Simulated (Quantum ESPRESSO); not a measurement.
# ZnSe: band edges, effective masses and transport, part 2 of 5

Aim: where do the bands of ZnSe have their extrema, how heavy are electrons and holes, and what Seebeck coefficient follows?

Quantum ESPRESSO 7.5; DFT PBEsol, scalar-relativistic, plane waves, GBRV ultrasoft pseudopotentials.

So far, gap on the ground-state mesh (eV): step 2 (a first look on a coarse mesh) 1.16.

**3. Relaxation**

Band edges move by tens of meV for each per cent of volume, so cell and ions are relaxed before anything is read from the bands.

relax.in reads:

```
&CONTROL
  calculation   = 'vc-relax'
  prefix        = 'x'
  outdir        = './tmp'
  pseudo_dir    = './pseudo'
  tprnfor       = .true.
  tstress       = .true.
  forc_conv_thr = 2.0d-05
  etot_conv_thr = 1.0d-07
  nstep         = 40
/
&SYSTEM
  ibrav       = 0
  nat         = 2
  ntyp        = 2
  ecutwfc     = 45.0
  ecutrho     = 270.0
  occupations = 'fixed'
  nbnd        = 15
/
&ELECTRONS
  conv_thr         = 1.0d-11
  mixing_beta      = 0.7
  electron_maxstep = 100
/
&IONS
/
&CELL
  press_conv_thr = 0.1
/
ATOMIC_SPECIES
 Se     78.9710  Se.upf
 Zn     65.3800  Zn.upf
CELL_PARAMETERS angstrom
     0.000000000    2.834000000    2.834000000
     2.834000000    0.000000000    2.834000000
     2.834000000    2.834000000    0.000000000
ATOMIC_POSITIONS crystal
 Se     0.000000000   0.000000000   0.000000000
 Zn     0.250000000   0.250000000   0.250000000
K_POINTS automatic
 8 8 8 0 0 0
```

The run is started by

```bash
> OMP_NUM_THREADS=1 mpirun -n 4 pw.x -nk 4 -in relax.in > relax.out
```

What it wrote:

```text
[banner, memory and clock lines left out]
Program PWSCF v.7.5

     Message from routine setup:
     using ibrav=0 with symmetry is DISCOURAGED, use correct ibrav instead

     G-vector sticks info

     bravais-lattice index     =            0
     lattice parameter (alat)  =       7.5738  a.u.
     unit-cell volume          =     307.2035 (a.u.)^3
     number of atoms/cell      =            2
     number of atomic types    =            2
     number of electrons       =        26.00
     number of Kohn-Sham states=           15
     kinetic-energy cutoff     =      45.0000  Ry
     charge density cutoff     =     270.0000  Ry
     scf convergence threshold =      1.0E-11
     mixing beta               =       0.7000
     number of iterations used =            8  plain     mixing
     energy convergence thresh.=      1.0E-07
     force convergence thresh. =      2.0E-05
     press convergence thresh. =      1.0E-01
     Exchange-correlation= SLA  PW   PSX  PSC
                           (   1   4  10   8   0   0   0)
     nstep                     =           40

     celldm(1)=   7.573798  celldm(2)=   0.000000  celldm(3)=   0.000000
     celldm(4)=   0.000000  celldm(5)=   0.000000  celldm(6)=   0.000000

     crystal axes: (cart. coord. in units of alat)
               a(1) = (   0.000000   0.707107   0.707107 )
               a(2) = (   0.707107   0.000000   0.707107 )
               a(3) = (   0.707107   0.707107   0.000000 )

     reciprocal axes: (cart. coord. in units 2 pi/alat)
               b(1) = ( -0.707107  0.707107  0.707107 )
               b(2) = (  0.707107 -0.707107  0.707107 )
               b(3) = (  0.707107  0.707107 -0.707107 )

     PseudoPot. # 1 for Se read from file:
     ./pseudo/Se.upf
     Pseudo is Ultrasoft + core correction, Zval =  6.0
     Using radial grid of  877 points,  6 beta functions with:
                l(1) =   0
                l(2) =   0
                l(3) =   1
                l(4) =   1
                l(5) =   2
                l(6) =   2
     Q(r) pseudized with  8 coefficients,  rinner =    1.300   1.300   1.300
                                                       1.300   1.300

     PseudoPot. # 2 for Zn read from file:
     ./pseudo/Zn.upf
     Pseudo is Ultrasoft, Zval = 20.0
     Using radial grid of  943 points,  6 beta functions with:
                l(1) =   0
                l(2) =   0
                l(3) =   1
                l(4) =   1
                l(5) =   2
                l(6) =   2
     Q(r) pseudized with  8 coefficients,  rinner =    1.100   1.100   1.100
                                                       1.100   1.100

     atomic species   valence    mass     pseudopotential
     Se                6.00    78.97100     Se( 1.00)
     Zn               20.00    65.38000     Zn( 1.00)

     24 Sym. Ops. (no inversion) found

   Cartesian axes

     site n.     atom                  positions (alat units)
         1        Se     tau(   1) = (   0.0000000   0.0000000   0.0000000  )
         2        Zn     tau(   2) = (   0.3535534   0.3535534   0.3535534  )

     number of k points=    29
                       cart. coord. in units 2pi/alat
        k(    1) = (   0.0000000   0.0000000   0.0000000), wk =   0.0039062
        k(    2) = (   0.0883883   0.0883883  -0.0883883), wk =   0.0312500
        k(    3) = (   0.1767767   0.1767767  -0.1767767), wk =   0.0312500
        k(    4) = (   0.2651650   0.2651650  -0.2651650), wk =   0.0312500
        k(    5) = (  -0.3535534  -0.3535534   0.3535534), wk =   0.0156250
        k(    6) = (   0.1767767   0.0000000   0.0000000), wk =   0.0234375
        k(    7) = (   0.2651650   0.0883883  -0.0883883), wk =   0.0937500
        k(    8) = (   0.3535534   0.1767767  -0.1767767), wk =   0.0937500
        k(    9) = (  -0.2651650  -0.4419417   0.4419417), wk =   0.0937500
        k(   10) = (  -0.1767767  -0.3535534   0.3535534), wk =   0.0937500
        k(   11) = (  -0.0883883  -0.2651650   0.2651650), wk =   0.0937500
        k(   12) = (   0.0000000  -0.1767767   0.1767767), wk =   0.0468750
        k(   13) = (   0.3535534   0.0000000   0.0000000), wk =   0.0234375
        k(   14) = (   0.4419417   0.0883883  -0.0883883), wk =   0.0937500
        k(   15) = (  -0.1767767  -0.5303301   0.5303301), wk =   0.0937500
        k(   16) = (  -0.0883883  -0.4419417   0.4419417), wk =   0.0937500
[...]
Dense  grid:    23049 G-vectors     FFT dimensions: (  40,  40,  40)

     Smooth grid:    12507 G-vectors     FFT dimensions: (  36,  36,  36)

     Initial potential from superposition of free atoms

     starting charge      25.9998, renormalised to      26.0000
     Starting wfcs are   17 randomized atomic wfcs

     per-process dynamical memory:    40.6 Mb

     Self-consistent Calculation

     iteration #  1     ecut=    45.00 Ry     beta= 0.70
     Davidson diagonalization with overlap
     ethr =  1.00E-02,  avg # of iterations =  3.0

     Threshold (ethr) on eigenvalues was too large:
     Diagonalizing with lowered threshold

     Davidson diagonalization with overlap
     ethr =  2.72E-04,  avg # of iterations =  2.3

     total energy              =    -504.61335094 Ry
     estimated scf accuracy    <       0.06985101 Ry

     iteration #  2     ecut=    45.00 Ry     beta= 0.70
     Davidson diagonalization with overlap
     ethr =  2.69E-04,  avg # of iterations =  2.7

     total energy              =    -504.62821440 Ry
     estimated scf accuracy    <       0.06639419 Ry

     iteration #  3     ecut=    45.00 Ry     beta= 0.70
     Davidson diagonalization with overlap
     ethr =  2.55E-04,  avg # of iterations =  2.0

     total energy              =    -504.64274255 Ry
     estimated scf accuracy    <       0.00141201 Ry

     iteration #  4     ecut=    45.00 Ry     beta= 0.70
     Davidson diagonalization with overlap
     ethr =  5.43E-06,  avg # of iterations =  3.2

     total energy              =    -504.64300409 Ry
     estimated scf accuracy    <       0.00008185 Ry

     iteration #  5     ecut=    45.00 Ry     beta= 0.70
     Davidson diagonalization with overlap
     ethr =  3.15E-07,  avg # of iterations =  3.9

     total energy              =    -504.64302082 Ry
     estimated scf accuracy    <       0.00000122 Ry

     iteration #  6     ecut=    45.00 Ry     beta= 0.70
     Davidson diagonalization with overlap
     ethr =  4.70E-09,  avg # of iterations =  5.6

     total energy              =    -504.64302375 Ry
     estimated scf accuracy    <       0.00000015 Ry

     iteration #  7     ecut=    45.00 Ry     beta= 0.70
[...]
l(1) =   0
                l(2) =   0
                l(3) =   1
                l(4) =   1
                l(5) =   2
                l(6) =   2
     Q(r) pseudized with  8 coefficients,  rinner =    1.100   1.100   1.100
                                                       1.100   1.100

     atomic species   valence    mass     pseudopotential
     Se                6.00    78.97100     Se( 1.00)
     Zn               20.00    65.38000     Zn( 1.00)

     24 Sym. Ops. (no inversion) found

   Cartesian axes

     site n.     atom                  positions (alat units)
         1        Se     tau(   1) = (  -0.0000000  -0.0000000  -0.0000000  )
         2        Zn     tau(   2) = (   0.3510703   0.3510703   0.3510703  )

     number of k points=    29
                       cart. coord. in units 2pi/alat
[...]
k(   22) = (   0.3560541   0.1780270  -0.0000000), wk =   0.0937500
        k(   23) = (  -0.2670406  -0.4450676   0.6230946), wk =   0.1875000
        k(   24) = (  -0.1780270  -0.3560541   0.5340811), wk =   0.0937500
        k(   25) = (  -0.1780270  -0.5340811   0.7121082), wk =   0.0937500
        k(   26) = (  -0.0890135  -0.4450676   0.6230946), wk =   0.1875000
        k(   27) = (   0.0000000  -0.3560541   0.5340811), wk =   0.0937500
        k(   28) = (  -0.7121082   0.1780270  -0.0000000), wk =   0.0468750
        k(   29) = (  -0.7121082   0.3560541  -0.0000000), wk =   0.0234375

     Dense  grid:    22419 G-vectors     FFT dimensions: (  40,  40,  40)

     Smooth grid:    12195 G-vectors     FFT dimensions: (  36,  36,  36)

     Initial potential from superposition of free atoms

     starting charge      25.9998, renormalised to      26.0000
     Starting wfcs are   17 randomized atomic wfcs

     per-process dynamical memory:    46.1 Mb

     Self-consistent Calculation

[...]
total energy              =    -504.64317704 Ry
[...]
iteration #  5     ecut=    45.00 Ry     beta= 0.70
     Davidson diagonalization with overlap
     ethr =  3.07E-07,  avg # of iterations =  2.1

     total energy              =    -504.64318466 Ry
     estimated scf accuracy    <       0.00000089 Ry

     iteration #  6     ecut=    45.00 Ry     beta= 0.70
     Davidson diagonalization with overlap
     ethr =  3.41E-09,  avg # of iterations =  3.4

     total energy              =    -504.64318530 Ry
     estimated scf accuracy    <       0.00000011 Ry

     iteration #  7     ecut=    45.00 Ry     beta= 0.70
     Davidson diagonalization with overlap
     ethr =  4.38E-10,  avg # of iterations =  4.9

     total energy              =    -504.64318536 Ry
     estimated scf accuracy    <       0.00000005 Ry

     iteration #  8     ecut=    45.00 Ry     beta= 0.70
     Davidson diagonalization with overlap
     ethr =  2.02E-10,  avg # of iterations =  2.3

     total energy              =    -504.64318537 Ry
     estimated scf accuracy    <          4.8E-10 Ry

     iteration #  9     ecut=    45.00 Ry     beta= 0.70
     Davidson diagonalization with overlap
     ethr =  1.84E-12,  avg # of iterations =  6.2

     total energy              =    -504.64318537 Ry
     estimated scf accuracy    <          4.5E-10 Ry

     iteration # 10     ecut=    45.00 Ry     beta= 0.70
     Davidson diagonalization with overlap
     ethr =  1.71E-12,  avg # of iterations =  2.0

     total energy              =    -504.64318537 Ry
     estimated scf accuracy    <          3.2E-12 Ry

     iteration # 11     ecut=    45.00 Ry     beta= 0.70
     Davidson diagonalization with overlap
     ethr =  1.00E-13,  avg # of iterations =  4.0

     total energy              =    -504.64318537 Ry
     estimated scf accuracy    <          2.0E-13 Ry

     iteration # 12     ecut=    45.00 Ry     beta= 0.70
     Davidson diagonalization with overlap
     ethr =  1.00E-13,  avg # of iterations =  1.0

     End of self-consistent calculation

          k = 0.0000 0.0000 0.0000 (  1471 PWs)   bands (ev):

[...]
k = 0.1780 0.1780-0.1780 (  1531 PWs)   bands (ev):

[...]
k = 0.2670 0.2670-0.2670 (  1516 PWs)   bands (ev):

[...]
k = 0.1780 0.0000-0.0000 (  1515 PWs)   bands (ev):

[...]
k = 0.2670 0.0890-0.0890 (  1527 PWs)   bands (ev):

[...]
k = 0.3561 0.1780-0.1780 (  1533 PWs)   bands (ev):

[...]
k = 0.3561 0.0000-0.0000 (  1523 PWs)   bands (ev):

[...]
k = 0.4451 0.0890-0.0890 (  1537 PWs)   bands (ev):

[...]
k =-0.0890-0.4451 0.4451 (  1532 PWs)   bands (ev):

[...]
k =-0.0000-0.3561 0.3561 (  1538 PWs)   bands (ev):

[...]
k = 0.5341-0.0000 0.0000 (  1536 PWs)   bands (ev):

[...]
k =-0.0890-0.6231 0.6231 (  1540 PWs)   bands (ev):

[...]
k = 0.0000-0.5341 0.5341 (  1528 PWs)   bands (ev):

[...]
k =-0.7121-0.0000 0.0000 (  1524 PWs)   bands (ev):

[...]
k = 0.3561 0.1780-0.0000 (  1539 PWs)   bands (ev):

  -118.4570 -72.7850 -72.7849 -72.7848  -6.3259  -0.0962  -0.0243   0.0011
     0.2447   0.2874   3.0255   4.6844   5.5361  10.6676  11.2734

          k =-0.2670-0.4451 0.6231 (  1529 PWs)   bands (ev):

  -118.4570 -72.7850 -72.7849 -72.7848  -6.0653  -0.0346   0.0010   0.1310
     0.2733   0.3241   2.0324   4.1266   5.1591  10.7587  11.9565

          k =-0.1780-0.3561 0.5341 (  1536 PWs)   bands (ev):

  -118.4570 -72.7850 -72.7849 -72.7848  -5.9489  -0.0248   0.0167   0.2235
     0.2679   0.4787   1.4469   3.9900   4.9703  10.7241  11.9181

          k =-0.1780-0.5341 0.7121 (  1543 PWs)   bands (ev):

  -118.4570 -72.7850 -72.7850 -72.7849  -5.9633  -0.0708   0.0547   0.1167
     0.2928   0.3518   2.0956   4.0349   4.5023  10.5148  10.9066

          k =-0.0890-0.4451 0.6231 (  1541 PWs)   bands (ev):

  -118.4570 -72.7850 -72.7850 -72.7849  -5.8451  -0.0290   0.0697   0.1872
     0.2702   0.5160   1.6897   3.4898   4.3443  10.7850  12.0825

          k = 0.0000-0.3561 0.5341 (  1540 PWs)   bands (ev):

  -118.4570 -72.7850 -72.7850 -72.7849  -5.8902  -0.0164   0.0418   0.2139
     0.2554   0.4664   1.7755   3.3743   4.6640  11.1137  12.4601

          k =-0.7121 0.1780-0.0000 (  1542 PWs)   bands (ev):

  -118.4570 -72.7851 -72.7850 -72.7849  -5.8013  -0.0651   0.1090   0.1548
     0.2926   0.5125   1.6498   3.9087   3.9448  10.2226  10.7448

          k =-0.7121 0.3561-0.0000 (  1540 PWs)   bands (ev):

  -118.4570 -72.7850 -72.7850 -72.7849  -5.7985  -0.0141   0.0879   0.2223
     0.2284   0.5779   1.6800   3.6205   3.7005  11.8692  12.1194

     highest occupied, lowest unoccupied level (ev):     6.5074    7.7518

!    total energy              =    -504.64318537 Ry
     estimated scf accuracy    <          9.0E-14 Ry

     The total energy is the sum of the following terms:
     one-electron contribution =    -467.42365256 Ry
     hartree contribution      =     240.01711004 Ry
     xc contribution           =     -71.18945751 Ry
     ewald contribution        =    -206.04718534 Ry

     convergence has been achieved in  12 iterations

     Forces acting on atoms (cartesian axes, Ry/au):

     atom    1 type  1   force =    -0.00000000    0.00000000   -0.00000000
     atom    2 type  2   force =     0.00000000    0.00000000    0.00000000

     Total force =     0.000000     Total SCF correction =     0.000000

     Computing stress (Cartesian axis) and pressure

          total   stress  (Ry/bohr**3)                   (kbar)     P=        0.25
   0.00000173  -0.00000000   0.00000000            0.25       -0.00        0.00
  -0.00000000   0.00000173  -0.00000000           -0.00        0.25       -0.00
   0.00000000  -0.00000000   0.00000173            0.00       -0.00        0.25

     XML data file, charge density, pseudopotentials, collected wavefunctions
```

Run time: 11 s. Hardware: 4 MPI ranks of AMD EPYC 9R45, shared host; peak memory 0.09 GiB.

Relaxation path:

| step | energy less that of the first step (eV) | largest force (eV/Å) | volume (Å³) |
| --- | --- | --- | --- |
| 1 | 0.0000 | 0.0000 | 45.52 |
| 2 | -0.0021 | 0.0000 | 45.22 |
| 3 | -0.0038 | 0.0000 | 44.77 |
| 4 | -0.0040 | 0.0000 | 44.56 |
| 5 | -0.0040 | 0.0000 | 44.57 |
| 6 | -0.0022 | 0.0000 | 44.57 |

| conventional cell, symmetrised | before | after | change |
| --- | --- | --- | --- |
| a (Å) | 5.668 | 5.628 | -0.7 % |
| b (Å) | 5.668 | 5.628 | -0.7 % |
| c (Å) | 5.668 | 5.628 | -0.7 % |
| volume (Å³/atom) | 22.76 | 22.29 | -2.1 % |

Final coordinates:

```xyz
2
Lattice="0.0000 2.8141 2.8141 2.8141 0.0000 2.8141 2.8141 2.8141 0.0000" Properties=species:S:1:pos:R:3 pbc="T T T"
Se    0.0000    0.0000    0.0000
Zn    1.4070    1.4070    1.4070
```

This step gave:

* free energy: -6866.0203 eV
* energy per atom: -3433.0102 eV
* volume per atom: 22.29 Å³
* pressure: 0.02500 GPa
* gap on the ground-state mesh: 1.244 eV

The cell shrank by 2.1 % in volume.

(Continued in part 3 of 5.)

[Launcher and loader lines and one remark on files are left out of these logs.]

[Logs are printed without paths, hosts, clocks, repeated set-up lines and the standing remarks that a program may print on its own settings, such as how far it seeks lower states.]

[Hosts, paths, dates, database ids (printed as entryN), source tags and the programs' standing remarks are cut or masked in the printed files.]
